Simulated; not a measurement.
**Interface layers in Pt/BeO/Re**

The clean Pt/BeO/Re junction against two with a changed interface. The lower electrode is Pt fcc(111), the upper one Re hcp(0001); the barrier is BeO zinc blende(111) (whole bilayers). In the first transport cell, after relaxation, the nearest pair of electrode and barrier is Pt–O at 2.20 Å, along the normal, at the lower face and Re–Be at 2.92 Å, at a slant, at the upper one. Added layers are forced onto the same net, whatever their own spacing. All share a net of side 2.754 Å, which strains the lower electrode by -1.9 %, the upper one by -0.6 % and the barrier by +2.0 %, against typed lattice constants near PBE's. The first steps treat the bulk electrodes alone.

Calculated with an electronic-structure code; PBE DFT, plane waves, PAW files, in the first sound run; inputs show where later runs differ.

## Step 1: Starting point

The structure is trigonal, space group R-3m (No. 166). The conventional cell has a = 2.754 Å, b = 2.754 Å, c = 6.967 Å, α = 90.00°, β = 90.00°, γ = 120.00°. Nearest to Pt lie 12 Pt at 2.75 to 2.81 Å.

## Step 2: Layer spacing of the electrode, 3 atoms, electrode Pt fcc(111)

The electrode is held to the junction's net and relaxed along the normal; its spacing is used for the ideal lead layers.

Contents of input.yaml:

```yaml
crystal:
  lattice:
    - [2.754, 0.0, 0.0]
    - [-1.377, 2.385033962, 0.0]
    - [0.0, 0.0, 6.9674845741]
  atoms:
    - { symbol: Pt, position: [0.0, 0.0, 0.0] }
    - { symbol: Pt, position: [0.3333333333, 0.6666666667, 0.3333333333] }
    - { symbol: Pt, position: [0.6666666667, 0.3333333333, 0.6666666667] }
kpoints:
  mp_grid: { grid: [18, 18, 5] }
scf:
  occupations: { method: fermi_dirac, width: 0.1 }
  max_iter: 150
hamiltonian:
  xc: pbe
relax:
  f_tol: 0.01
  max_steps: 40
  cell: { fix: [a, b, angles] }
```

The run is started by

```console
$ dft run input.yaml --threads 4 --pin off --max-ram 10240MiB --backend cpu --events-out ev --progress --plain --runs-dir out
```

Numbers of over 12 decimals in the logs are rounded to 6 here.

Output:

```text
Engine: dft, aarch64-unknown-linux-gnu
Pseudopotentials: kind: paw
Pseudopotential: Pt, paw, valence charge 18, recommended cutoff 420 eV (normal), Pt.paw
Functional definition: PBE
  parameter kappa = 0.804
  parameter beta = 0.066725
  exchange = pbe_x(kappa = kappa, mu = beta*pi^2/3)
  correlation = pbe_c(beta = beta)
Crystal: 3 atoms, lattice volume = 45.765 Å³
Basis set: ecut = 420 eV, 881 PW (Γ), exchange–correlation on 40×40×96 points (8 copies of the dense FFT grid, shifted against one another)
Bands: 33, of which v1, the nominal top of the filled ones, is band 27 counted from 1 (26 counted from 0)
Symmetry: 36 space group operations
Space group: R-3m (ITA 166), of the structure as read, at distance tolerance 3.6e-5 Å
k-points: 165 of 1620
Non-local potential: Pt, projectors of the file, l = 0: 3, l = 1: 2, l = 2: 2, l = 3: 1
PAW form: soft (Blöchl's): semilocal exchange-correlation on the pseudo side does not see the compensation charge
PAW one-centre angular grid: Pt, 590 points (default); XC on 64 Gauss nodes
Initial density: superposition of atomic densities (neutral atoms: chi_scale 0, normalization atom), corrected by the library's trained network
Initial wavefunctions: pseudopotential atomic-orbital guess
Functional: x = pbe(κ = 0.804, μ = 0.219515), c = pbe(β = 0.066725)
SCF iter   1: F=—  HF=-37569.086157 eV  |F-HF|=—  |Δ(HF+E_count)|=         —  Δρ=3.11e-3  dr2=8.00e-4  ethr=1.77e-3  ⟨swp⟩=5.2  Hψ=19077  notcnv=0
preconditioner: auto → Kerker (q_TF=auto, 2.805 Å⁻¹)  [metal: Δε(μ)=0.002 eV  Ē_g=9.418 eV  σ=0.100 eV  W_gap=0.00  n_scr=24 (ndim 8)  ℏωp=30.1 eV  f_vac=0.000  D(μ)=5.17/eV (n_scr^D=64)]
SCF iter   2: F=—  HF=-37569.089658 eV  |F-HF|=—  |Δ(HF+E_count)|=   3.50e-3  Δρ=1.70e-3  dr2=2.34e-4  ethr=1.48e-6  ⟨swp⟩=2.7  Hψ=11227  notcnv=0
SCF iter   3: F=—  HF=-37569.090203 eV  |F-HF|=—  |Δ(HF+E_count)|=   5.45e-4  Δρ=1.52e-4  dr2=2.44e-6  ethr=4.33e-7  ⟨swp⟩=2.0  Hψ=7737  notcnv=0
SCF iter   4: F=—  HF=-37569.090174 eV  |F-HF|=—  |Δ(HF+E_count)|=   2.91e-5  Δρ=3.90e-5  dr2=2.77e-7  ethr=4.51e-9  ⟨swp⟩=2.2  Hψ=8270  notcnv=0
iter 5 did not close the SCF: its close was put off for the readings that it lacked (scf_convergence_deferred on its scf_iter line)
SCF iter   5: F=-37569.090174 eV  HF=-37569.090174 eV  |F-HF|=1.32e-9  |Δ(HF+E_count)|=   2.38e-7  Δρ=6.57e-6  dr2=1.42e-8  ethr=5.12e-10  ⟨swp⟩=2.0  Hψ=7221  notcnv=0
SCF iter   6: F=-37569.090174 eV  HF=-37569.090174 eV  |F-HF|=1.46e-10  |Δ(HF+E_count)|=   2.75e-9  Δρ=2.33e-6  dr2=1.96e-9  ethr=2.64e-11  ⟨swp⟩=2.0  Hψ=16777  notcnv=0
SCF 1 converged in 6 iterations: F = -37569.090174 eV  dr2 = 1.96e-9
  greatest PAW one-centre occupation: 1.000 electrons in one spin orbital (limit 2), on the Pt atom at site 2 (counted from 0), in its partial waves of l = 0
relax step   1: F+E_penalty+E_count = -37569.09017417 eV  Δ(F+E_penalty+E_count) = +0.000e0 eV  max|allowed force component| = 1.164e-27 eV/Å  Δτ_max = 0.0000 Å  P = +7.368 GPa  Ω = 45.765 Å³  fix = [a, b, alpha, beta, gamma]  reactions: a +9.249, b +9.249 GPa  (6 SCF iters, dr2 threshold 1.00e-7 eV, accepted)
Crystal: 3 atoms, lattice volume = 46.651 Å³
Basis set: ecut = 420 eV, 905 PW (Γ), exchange–correlation on 40×40×96 points (8 copies of the dense FFT grid, shifted against one another)
Initial density: handed on by an earlier stage of this run
Initial wavefunctions: those handed on with the density
iter 1 solved again at ethr=5.57e-6 eV; its pass at ethr=3.10e-3 eV (dr2=3.01e-3 eV) is discarded
SCF iter   1: F=—  HF=-37569.092515 eV  |F-HF|=—  |Δ(HF+E_count)|=         —  Δρ=4.37e-3  dr2=3.07e-3  ethr=5.57e-6  ⟨swp⟩=1.2  Hψ=27252  notcnv=0
preconditioner: auto → Kerker (q_TF=auto, 2.796 Å⁻¹)  [metal: Δε(μ)=0.009 eV  Ē_g=9.262 eV  σ=0.100 eV  W_gap=0.02  n_scr=24 (ndim 8)  ℏωp=29.8 eV  f_vac=0.000  D(μ)=5.06/eV (n_scr^D=64)]
SCF iter   2: F=—  HF=-37569.091939 eV  |F-HF|=—  |Δ(HF+E_count)|=   5.75e-4  Δρ=2.08e-3  dr2=7.12e-4  ethr=5.57e-6  ⟨swp⟩=1.0  Hψ=5445  notcnv=0
SCF iter   3: F=—  HF=-37569.091797 eV  |F-HF|=—  |Δ(HF+E_count)|=   1.42e-4  Δρ=2.88e-4  dr2=1.91e-5  ethr=1.32e-6  ⟨swp⟩=2.0  Hψ=7989  notcnv=0
SCF iter   4: F=—  HF=-37569.091772 eV  |F-HF|=—  |Δ(HF+E_count)|=   2.48e-5  Δρ=4.31e-5  dr2=4.31e-7  ethr=3.54e-8  ⟨swp⟩=2.1  Hψ=7632  notcnv=0
iter 5 did not close the SCF: its close was put off for the readings that it lacked (scf_convergence_deferred on its scf_iter line)
SCF iter   5: F=-37569.091772 eV  HF=-37569.091772 eV  |F-HF|=3.21e-9  |Δ(HF+E_count)|=   8.64e-8  Δρ=1.29e-5  dr2=5.82e-8  ethr=7.97e-10  ⟨swp⟩=2.4  Hψ=8918  notcnv=0
SCF iter   6: F=-37569.091773 eV  HF=-37569.091773 eV  |F-HF|=1.67e-10  |Δ(HF+E_count)|=   8.48e-9  Δρ=2.74e-6  dr2=2.83e-9  ethr=1.08e-10  ⟨swp⟩=2.0  Hψ=15418  notcnv=0
SCF 2 converged in 6 iterations: F = -37569.091773 eV  dr2 = 2.83e-9
relax step   2: F+E_penalty+E_count = -37569.09177250 eV  Δ(F+E_penalty+E_count) = -1.598e-3 eV  max|allowed force component| = 3.521e-27 eV/Å  Δτ_max = 0.0000 Å  P = +2.624 GPa  Ω = 46.651 Å³  energy of the carried Pulay correction = -3.950e-4 eV  fix = [a, b, alpha, beta, gamma]  reactions: a +5.278, b +5.278 GPa  (6 SCF iters, dr2 threshold 3.00e-7 eV, accepted)
Crystal: 3 atoms, lattice volume = 46.273 Å³
iter 1 solved again at ethr=1.18e-6 eV; its pass at ethr=3.10e-3 eV (dr2=6.35e-4 eV) is discarded
SCF iter   1: F=—  HF=-37569.095470 eV  |F-HF|=—  |Δ(HF+E_count)|=         —  Δρ=1.82e-3  dr2=5.32e-4  ethr=1.18e-6  ⟨swp⟩=2.1  Hψ=27157  notcnv=0
preconditioner: auto → Kerker (q_TF=auto, 2.799 Å⁻¹)  [metal: Δε(μ)=0.005 eV  Ē_g=9.329 eV  σ=0.100 eV  W_gap=0.01  n_scr=24 (ndim 8)  ℏωp=29.9 eV  f_vac=0.000  D(μ)=5.15/eV (n_scr^D=64)]
SCF iter   2: F=—  HF=-37569.095374 eV  |F-HF|=—  |Δ(HF+E_count)|=   9.61e-5  Δρ=8.72e-4  dr2=1.26e-4  ethr=9.85e-7  ⟨swp⟩=1.0  Hψ=5445  notcnv=0
SCF iter   3: F=—  HF=-37569.095320 eV  |F-HF|=—  |Δ(HF+E_count)|=   5.39e-5  Δρ=1.19e-4  dr2=3.12e-6  ethr=2.33e-7  ⟨swp⟩=2.3  Hψ=8393  notcnv=0
iter 4 did not close the SCF: its close was put off for the readings that it lacked (scf_convergence_deferred on its scf_iter line)
SCF iter   4: F=-37569.095321 eV  HF=-37569.095320 eV  |F-HF|=1.23e-8  |Δ(HF+E_count)|=   4.03e-7  Δρ=1.78e-5  dr2=6.71e-8  ethr=5.77e-9  ⟨swp⟩=2.6  Hψ=8737  notcnv=0
iter 5 did not close the SCF: its close was put off for the readings that it lacked (scf_convergence_deferred on its scf_iter line)
SCF iter   5: F=-37569.095321 eV  HF=-37569.095321 eV  |F-HF|=3.93e-10  |Δ(HF+E_count)|=   1.51e-8  Δρ=4.36e-6  dr2=7.68e-9  ethr=1.24e-10  ⟨swp⟩=1.6  Hψ=6883  notcnv=0
SCF iter   6: F=-37569.095321 eV  HF=-37569.095321 eV  |F-HF|=2.18e-11  |Δ(HF+E_count)|=  6.84e-10  Δρ=1.16e-6  dr2=4.39e-10  ethr=1.42e-11  ⟨swp⟩=1.0  Hψ=14116  notcnv=0
SCF 3 converged in 6 iterations: F = -37569.095321 eV  dr2 = 4.39e-10
relax step   3: F+E_penalty+E_count = -37569.09532051 eV  Δ(F+E_penalty+E_count) = -3.548e-3 eV  max|allowed force component| = 7.206e-28 eV/Å  Δτ_max = 0.0000 Å  P = +4.553 GPa  Ω = 46.273 Å³  energy of the carried Pulay correction = -2.275e-4 eV  fix = [a, b, alpha, beta, gamma]  reactions: a +6.904, b +6.904 GPa  (6 SCF iters, dr2 threshold 3.00e-7 eV, accepted)
[...]
relax step   4: F+E_penalty+E_count = -37569.09534003 eV  Δ(F+E_penalty+E_count) = -1.952e-5 eV  max|allowed force component| = 1.832e-28 eV/Å  Δτ_max = 0.0000 Å  P = +4.670 GPa  Ω = 46.251 Å³  energy of the carried Pulay correction = -2.177e-4 eV  fix = [a, b, alpha, beta, gamma]  reactions: a +7.002, b +7.002 GPa  (6 SCF iters, dr2 threshold 5.45e-8 eV, accepted)
Initial wavefunctions: pseudopotential atomic-orbital guess (no wavefunctions were taken with the density)
iter 1 solved again at ethr=1.01e-8 eV; its pass at ethr=3.10e-3 eV (dr2=5.45e-6 eV) is discarded
SCF iter   1: F=—  HF=-37569.095560 eV  |F-HF|=—  |Δ(HF+E_count)|=         —  Δρ=7.84e-5  dr2=1.30e-7  ethr=1.01e-8  ⟨swp⟩=4.1  Hψ=36469  notcnv=0
SCF iter   2: F=—  HF=-37569.095541 eV  |F-HF|=—  |Δ(HF+E_count)|=   1.94e-5  Δρ=3.99e-5  dr2=3.18e-8  ethr=2.41e-10  ⟨swp⟩=1.1  Hψ=5938  notcnv=0
SCF iter   3: F=—  HF=-37569.095542 eV  |F-HF|=—  |Δ(HF+E_count)|=   1.40e-6  Δρ=1.70e-6  dr2=1.92e-10  ethr=5.89e-11  ⟨swp⟩=3.0  Hψ=9772  notcnv=0
iter 4 did not close the SCF: its close was put off for the readings that it lacked (scf_convergence_deferred on its scf_iter line)
SCF iter   4: F=-37569.095542 eV  HF=-37569.095542 eV  |F-HF|=2.18e-11  |Δ(HF+E_count)|=   1.67e-9  Δρ=1.54e-7  dr2=3.74e-12  ethr=1.00e-12  ⟨swp⟩=1.0  Hψ=5445  notcnv=0
iter 5 did not close the SCF: its close was put off for the readings that it lacked (scf_convergence_deferred on its scf_iter line)
SCF iter   5: F=-37569.095542 eV  HF=-37569.095542 eV  |F-HF|=2.18e-11  |Δ(HF+E_count)|=  2.91e-11  Δρ=2.81e-8  dr2=1.66e-13  ethr=1.00e-12  ⟨swp⟩=1.0  Hψ=5445  notcnv=0
iter 6 did not close the SCF: its close was put off for the readings that it lacked (scf_convergence_deferred on its scf_iter line)
SCF iter   6: F=-37569.095542 eV  HF=-37569.095542 eV  |F-HF|=0.00e0  |Δ(HF+E_count)|=    0.00e0  Δρ=5.33e-9  dr2=8.85e-15  ethr=1.00e-12  ⟨swp⟩=1.0  Hψ=5445  notcnv=0
iter 7 did not close the SCF: its close was put off for the readings that it lacked (scf_convergence_deferred on its scf_iter line)
SCF iter   7: F=-37569.095542 eV  HF=-37569.095542 eV  |F-HF|=0.00e0  |Δ(HF+E_count)|=  7.28e-12  Δρ=1.45e-9  dr2=6.23e-16  ethr=1.00e-12  ⟨swp⟩=1.0  Hψ=5445  notcnv=0
SCF iter   8: F=-37569.095542 eV  HF=-37569.095542 eV  |F-HF|=0.00e0  |Δ(HF+E_count)|=    0.00e0  Δρ=4.51e-10  dr2=6.68e-17  ethr=1.00e-12  ⟨swp⟩=1.7  Hψ=11880  notcnv=0
SCF 5 converged in 8 iterations: F = -37569.095542 eV  dr2 = 6.68e-17
relax step   5: F+E_penalty+E_count = -37569.09554204 eV  Δ(F+E_penalty+E_count) = -2.020e-4 eV  max|allowed force component| = 2.337e-29 eV/Å  Δτ_max = 0.0000 Å  P = +4.666 GPa  Ω = 46.251 Å³  fix = [a, b, alpha, beta, gamma]  reactions: a +6.999, b +6.999 GPa  stress off target by 1.47e-3 GPa on what of the cell is left free  SCF on the basis re-selected at this cell (its energy is not comparable with the rows above)  (8 SCF iters)
basis re-selected at this cell: Δ(F+E_penalty+E_count) = -2.020e-4 eV, ΔP = -0.004 GPa vs the last step (what re-selecting the basis moved, of the pressure what is left beyond the Pulay correction that the steps carried, after the strain that the cell walked since its last selection, with what the two solves' SCF thresholds leave and, on support functions, any second-order correction that the steps lacked; it is no m [...]
SCF converged after 8 iterations
Free energy (F): -37569.095542 eV
Harris-Foulkes:  -37569.095542 eV  (|F-HF|=0.00e0)
Internal energy: -37568.931489 eV  (E = F + TS)
E sigma→0 (E₀):  -37569.013516 eV
Entropy (-TS):   -0.164053 eV (-54.684 meV/atom)
Fermi energy:    22.731320 eV
--- Per-component energies (eV) ---
  E_band       = -415.971653
  E_kinetic    = 1912.930426
  E_local      = -4475.111313  (includes V_loc(G=0)·N_el)
  E_nonlocal   = 599.448050
  E_hartree    = 1660.355158
  E_xc         = -785.530530
  E_vxc        = -908.793130  (∫ρ·V_xc dr)
  E_paw        = -28361.869926  (= ΣΔE_a)
  E_vpaw       = -865.156597  (= ΣTr[D̂ρ^β])
  E_aug_tail   = 0.000597  (compensation charges beyond the density's cutoff)
  E_ewald      = -8119.153950
  E_smearing   = -0.164053  (= −TS)
  E_closure    = 0.000000  (closes the sum)
  Σ components = -37569.095542   (vs F -37569.095542, Δ=0.00e0)
--- Forces (eV/Å), atoms counted from 1 ---
  atom   1  Pt     0.00000000    -0.00000000     0.00000000
  atom   2  Pt    -0.00000000    -0.00000000    -0.00000000
  atom   3  Pt     0.00000000     0.00000000    -0.00000000
  max |Σ_I F_I| component: 3.61e-29 eV/Å
--- Stress (GPa, compression-positive) ---
        6.999027       0.000000       0.000000
        0.000000       6.999027       0.000000
        0.000000       0.000000      -0.001471
  P = ⅓ Tr σ = 4.6655 GPa (46.655 kbar)
--- Relaxed structure (4 steps of the walk, 4 accepted, 1 SCFs on fresh bases) ---
  F+E_penalty+E_count = -37569.09554204 eV   max|allowed force component| = 2.337e-29 eV/Å   (the final SCF, on the basis selected at the relaxed cell)
  cell:  # Å, volume = 46.2512 Å³
    - [2.754000, 0, 0]
    - [-1.377000, 2.385034, 0]
    - [0, 0, 7.041496]
  atoms:
    - { symbol: Pt, position: [0, 0, 0] }
    - { symbol: Pt, position: [0.333333, 0.666667, 0.333333] }
    - { symbol: Pt, position: [0.666667, 0.333333, 0.666667] }
```

Elapsed: 11 s, on 4 threads of Arm Neoverse V1, shared host; peak memory 0.47 GiB.

Relaxation path:

| step | energy less that of the first step (eV) | largest force component (eV/Å) | pressure (GPa) | volume (Å³) |
| --- | --- | --- | --- | --- |
| 1 | 0.0000 | 0.0000 | 7.37 | 45.77 |
| 2 | -0.0016 | 0.0000 | 2.62 | 46.65 |
| 3 | -0.0051 | 0.0000 | 4.55 | 46.27 |
| 4 | -0.0052 | 0.0000 | 4.67 | 46.25 |
| 5* | -0.0054 | 0.0000 | 4.67 | 46.25 |

Relaxation steps marked * repeat the geometry before them on a plane-wave basis chosen anew for their cell, so energy and pressure can jump there.

The run keeps the 36 symmetry operations that it works with, so distortions that break them were not tested.

| conventional cell, symmetrised | before | after | change |
| --- | --- | --- | --- |
| a (Å) | 2.754 | 2.754 | -0.0 % |
| b (Å) | 2.754 | 2.754 | -0.0 % |
| c (Å) | 6.967 | 7.041 | +1.1 % |
| volume (Å³/atom) | 15.26 | 15.42 | +1.1 % |

The relaxed structure:

```
Pt
1.0
     2.75400    0.00000    0.00000
    -1.37700    2.38503    0.00000
     0.00000    0.00000    7.04150
Pt
3
Direct
  0.00000 0.00000 0.00000
  0.33333 0.66667 0.33333
  0.66667 0.33333 0.66667
```

This step gave:

```
free energy  : -37569.0955 eV
Fermi energy : 22.73 eV
pressure     : 4.666 GPa
```

The cell grew by 1.1 % in volume.

## Step 3: The strained electrode, 2 atoms, electrode Re hcp(0001)

System of this step: Re. The structure is hexagonal, space group P6_3/mmc (No. 194). Conventional cell: a = 2.754 Å, b = 2.754 Å, c = 4.498 Å, α = 90.00°, β = 90.00°, γ = 120.00°. Re has 12 Re at 2.75 Å nearest.

The electrode is held to the junction's net and relaxed along the normal; its spacing is used for the ideal lead layers.

input.yaml, the sections that differ from step 2:

```yaml
crystal:
  lattice:
    - [2.754, 0.0, 0.0]
    - [-1.377, 2.385033962, 0.0]
    - [0.0, 0.0, 4.4981140794]
  atoms:
    - { symbol: Re, position: [0.0, 0.0, 0.0] }
    - { symbol: Re, position: [0.3333333333, 0.6666666667, 0.5] }
kpoints:
  mp_grid: { grid: [18, 18, 7] }
# scf, hamiltonian, relax: as in step 2
```

Output:

```text
[...]
Crystal: 2 atoms, lattice volume = 29.545 Å³
Basis set: ecut = 420 eV, 573 PW (Γ), exchange–correlation on 40×40×64 points (8 copies of the dense FFT grid, shifted against one another)
Bands: 19, of which v1, the nominal top of the filled ones, is band 15 counted from 1 (14 counted from 0)
Symmetry: 24 space group operations
[...]
k-points: 148 of 2268
[...]
SCF iter   1: F=—  HF=-21736.168464 eV  |F-HF|=—  |Δ(HF+E_count)|=         —  Δρ=7.68e-3  dr2=5.78e-3  ethr=1.77e-3  ⟨swp⟩=5.1  Hψ=12509  notcnv=0
[...]
SCF iter   6: F=-21736.172144 eV  HF=-21736.172144 eV  |F-HF|=1.06e-10  |Δ(HF+E_count)|=   1.50e-9  Δρ=2.86e-6  dr2=6.76e-10  ethr=4.99e-11  ⟨swp⟩=2.0  Hψ=8716  notcnv=0
SCF 1 converged in 6 iterations: F = -21736.172144 eV  dr2 = 6.76e-10
[...]
relax step   1: F+E_penalty+E_count = -21736.17214434 eV  Δ(F+E_penalty+E_count) = +0.000e0 eV  max|allowed force component| = 8.789e-17 eV/Å  Δτ_max = 0.0000 Å  P = +4.641 GPa  Ω = 29.545 Å³  fix = [a, b, alpha, beta, gamma]  reactions: a +6.538, b +6.538 GPa  (6 SCF iters, dr2 threshold 1.00e-7 eV, accepted)
Crystal: 2 atoms, lattice volume = 29.650 Å³
[...]
SCF iter   6: F=-21736.171804 eV  HF=-21736.171804 eV  |F-HF|=1.09e-11  |Δ(HF+E_count)|=  7.28e-12  Δρ=8.07e-8  dr2=5.84e-13  ethr=1.00e-12  ⟨swp⟩=1.0  Hψ=6216  notcnv=0
SCF 2 converged in 6 iterations: F = -21736.171804 eV  dr2 = 5.84e-13
relax step   2: F+E_penalty+E_count = -21736.17180416 eV  Δ(F+E_penalty+E_count) = +3.402e-4 eV  max|allowed force component| = 1.272e-16 eV/Å  Δτ_max = 0.0000 Å  P = +3.327 GPa  Ω = 29.650 Å³  energy of the carried Pulay correction = -1.112e-4 eV  fix = [a, b, alpha, beta, gamma]  (6 SCF iters, dr2 threshold 2.00e-7 eV, rejected (line search))
Crystal: 2 atoms, lattice volume = 29.582 Å³
[...]
SCF iter   6: F=-21736.172202 eV  HF=-21736.172202 eV  |F-HF|=0.00e0  |Δ(HF+E_count)|=  7.28e-12  Δρ=5.11e-8  dr2=2.42e-13  ethr=1.00e-12  ⟨swp⟩=4.0  Hψ=11653  notcnv=0
SCF 3 converged in 6 iterations: F = -21736.172202 eV  dr2 = 2.42e-13
relax step   3: F+E_penalty+E_count = -21736.17220185 eV  Δ(F+E_penalty+E_count) = -5.751e-5 eV  max|allowed force component| = 1.272e-16 eV/Å  Δτ_max = 0.0000 Å  P = +4.171 GPa  Ω = 29.582 Å³  energy of the carried Pulay correction = -3.948e-5 eV  fix = [a, b, alpha, beta, gamma]  reactions: a +6.260, b +6.260 GPa  (6 SCF iters, accepted)
[...]
SCF iter   7: F=-21736.172238 eV  HF=-21736.172238 eV  |F-HF|=7.28e-12  |Δ(HF+E_count)|=  7.28e-12  Δρ=8.15e-10  dr2=4.61e-17  ethr=1.00e-12  ⟨swp⟩=2.0  Hψ=6868  notcnv=0
SCF 4 converged in 7 iterations: F = -21736.172238 eV  dr2 = 4.61e-17
relax step   4: F+E_penalty+E_count = -21736.17223796 eV  Δ(F+E_penalty+E_count) = -3.610e-5 eV  max|allowed force component| = 1.318e-16 eV/Å  Δτ_max = 0.0000 Å  P = +4.171 GPa  Ω = 29.582 Å³  fix = [a, b, alpha, beta, gamma]  reactions: a +6.259, b +6.259 GPa  stress off target by 5.83e-3 GPa on what of the cell is left free  SCF on the basis re-selected at this cell (its energy is not comparable with the rows above)  (7 SCF iters)
[...]
SCF converged after 7 iterations
Free energy (F): -21736.172238 eV
[...]
Internal energy: -21736.120773 eV  (E = F + TS)
E sigma→0 (E₀):  -21736.146505 eV
Entropy (-TS):   -0.051465 eV (-25.733 meV/atom)
Fermi energy:    23.863369 eV
[...]
--- Stress (GPa, compression-positive) ---
        6.259282       0.000000      -0.000000
        0.000000       6.259282      -0.000000
       -0.000000      -0.000000      -0.005832
  P = ⅓ Tr σ = 4.1709 GPa (41.709 kbar)
--- Relaxed structure (3 steps of the walk, 2 accepted, 1 SCFs on fresh bases) ---
[...]
cell:  # Å, volume = 29.5824 Å³
    - [2.754000, 0, 0]
    - [-1.377000, 2.385034, 0]
    - [0, 0, 4.503751]
  atoms:
    - { symbol: Re, position: [9.25185853962002e-18, -5.0885221963063406e-17, 0] }
    - { symbol: Re, position: [0.333333, 0.666667, 0.5] }
```

Elapsed: 4 s, on 4 threads; peak memory 0.37 GiB; 15 s of CPU time.

The steps of the relaxation:

| step | energy less that of the first step (eV) | largest force component (eV/Å) | pressure (GPa) | volume (Å³) |
| --- | --- | --- | --- | --- |
| 1 | 0.0000 | 0.0000 | 4.64 | 29.55 |
| 2 | 0.0003 | 0.0000 | 3.33 | 29.65 |
| 3 | -0.0001 | 0.0000 | 4.17 | 29.58 |
| 4* | -0.0001 | 0.0000 | 4.17 | 29.58 |

Relaxation steps marked * repeat the geometry before them on a plane-wave basis chosen anew for their cell, so energy and pressure can jump there. Relaxation step 2 was tried and not accepted.

The run keeps the 24 symmetry operations that it works with, so distortions that break them were not tested.

| conventional cell, symmetrised | before | after | change |
| --- | --- | --- | --- |
| a (Å) | 2.754 | 2.754 | -0.0 % |
| b (Å) | 2.754 | 2.754 | -0.0 % |
| c (Å) | 4.498 | 4.504 | +0.1 % |
| volume (Å³/atom) | 14.77 | 14.79 | +0.1 % |

The relaxed structure:

```xyz
2
Lattice="2.7540 0.0000 0.0000 -1.3770 2.3850 0.0000 0.0000 0.0000 4.5038" Properties=species:S:1:pos:R:3 pbc="T T T"
Re    0.0000    0.0000    0.0000
Re    0.0000    1.5900    2.2519
```

Numbers from this step:

```yaml
free_energy: -21736.1722 eV
fermi_energy: 23.86 eV
pressure: 4.171 GPa
```

The cell grew by 0.1 % in volume.

(Part 1 of 7 ends here.)

[Logs are printed without paths, hosts, clocks, repeated set-up lines and the standing remarks that a program may print on its own settings, such as how far it seeks lower states.]

[Hosts, paths, dates, database ids (printed as entryN), source tags and the programs' standing remarks are cut or masked in the printed files.]
